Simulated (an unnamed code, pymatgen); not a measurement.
**Powder patterns of MoS with pymatgen**

Aim: the powder lines of MoS, from the structure by a short script. The structure is made up (other elements in a known structure type) and was relaxed with DFT (PBE) in that symmetry; it need not be stable.

Library: pymatgen 2026.9.24; kinematic powder X-ray diffraction, neutral independent atoms without anomalous dispersion, Lorentz-polarisation factor of an unpolarised beam without monochromator.

## Run 1: Cu Kα1 X-rays, λ = 1.54056 Å

File run.py:

```python
from pymatgen.analysis.diffraction.xrd import XRDCalculator
from pymatgen.core import Lattice, Structure

s = Structure.from_spacegroup(
    "Cmcm", Lattice.orthorhombic(3.62112, 11.08934, 3.08364),
    ["Mo", "S"],
    [[0.5, 0.40164, 0.25],
     [0.5, 0.16417, 0.25]], tol=1e-3)
print(s.composition.formula, "|", len(s), "sites | density %.3f g/cm^3" % s.density)
calc = XRDCalculator(wavelength="CuKa1", debye_waller_factors={"Mo": 1.08, "S": 1.44})
pat = calc.get_pattern(s, two_theta_range=(5, 75))
print("2theta      d       I   hkl x multiplicity")
for tt, d, i, hkls in zip(pat.x, pat.d_hkls, pat.y, pat.hkls):
    if i >= 1:
        print("%7.3f %7.4f %7.2f  " % (tt, d, i) + " ".join("(" + " ".join(map(str, h["hkl"])) + ")x%d" % h["multiplicity"] for h in hkls))
```

```console
$ python run.py
```

```text
Mo4 S4 | 8 sites | density 6.866 g/cm^3
2theta      d       I   hkl x multiplicity
 15.971  5.5447    8.65  (0 2 0)x2
 25.861  3.4422   89.64  (1 1 0)x4
 32.263  2.7723   56.97  (0 4 0)x2
 33.217  2.6949   46.99  (0 2 1)x4
 39.190  2.2968  100.00  (1 1 1)x8
 43.879  2.0616   37.27  (0 4 1)x4
 45.745  1.9818   78.77  (1 3 1)x8
 48.067  1.8913   45.20  (1 5 0)x4
 49.261  1.8482    4.58  (0 6 0)x2
 50.357  1.8106   25.88  (2 0 0)x2
 57.080  1.6122    1.99  (1 5 1)x8
 58.142  1.5853    4.72  (0 6 1)x4
 59.946  1.5418   14.03  (0 0 2)x2
 61.079  1.5159   14.01  (2 4 0)x4
 61.666  1.5029   13.64  (2 2 1)x8
 64.109  1.4514    4.03  (1 7 0)x4
 66.380  1.4071   10.06  (1 1 2)x8
 68.973  1.3604   15.40  (2 4 1)x8
 69.731  1.3475    8.83  (0 4 2)x4
 71.828  1.3132    8.27  (1 7 1)x8
 73.105  1.2934    2.48  (2 6 0)x4
```

It took 1.4 s on 4 threads of Arm Neoverse V1 (shared host), peak memory 0.18 GiB.

21 lines are printed; the strongest is 111 at 39.19° (d = 2.297 Å).

**Reading.** The cell of run 1 is orthorhombic, Cmcm. All indices obey h+k=2n, so the lattice is C-centred (C). Further conditions: h0l: l=2n (conditions on zones mark glide planes, those on rows screw axes). Absences alone leave Cmc2_1, C2cm and Cmcm; intensities must choose among them.

[Logs are printed without paths, hosts, clocks, repeated set-up lines and the standing remarks that a program may print on its own settings, such as how far it seeks lower states.]

[A formula made up here can match a known compound.]
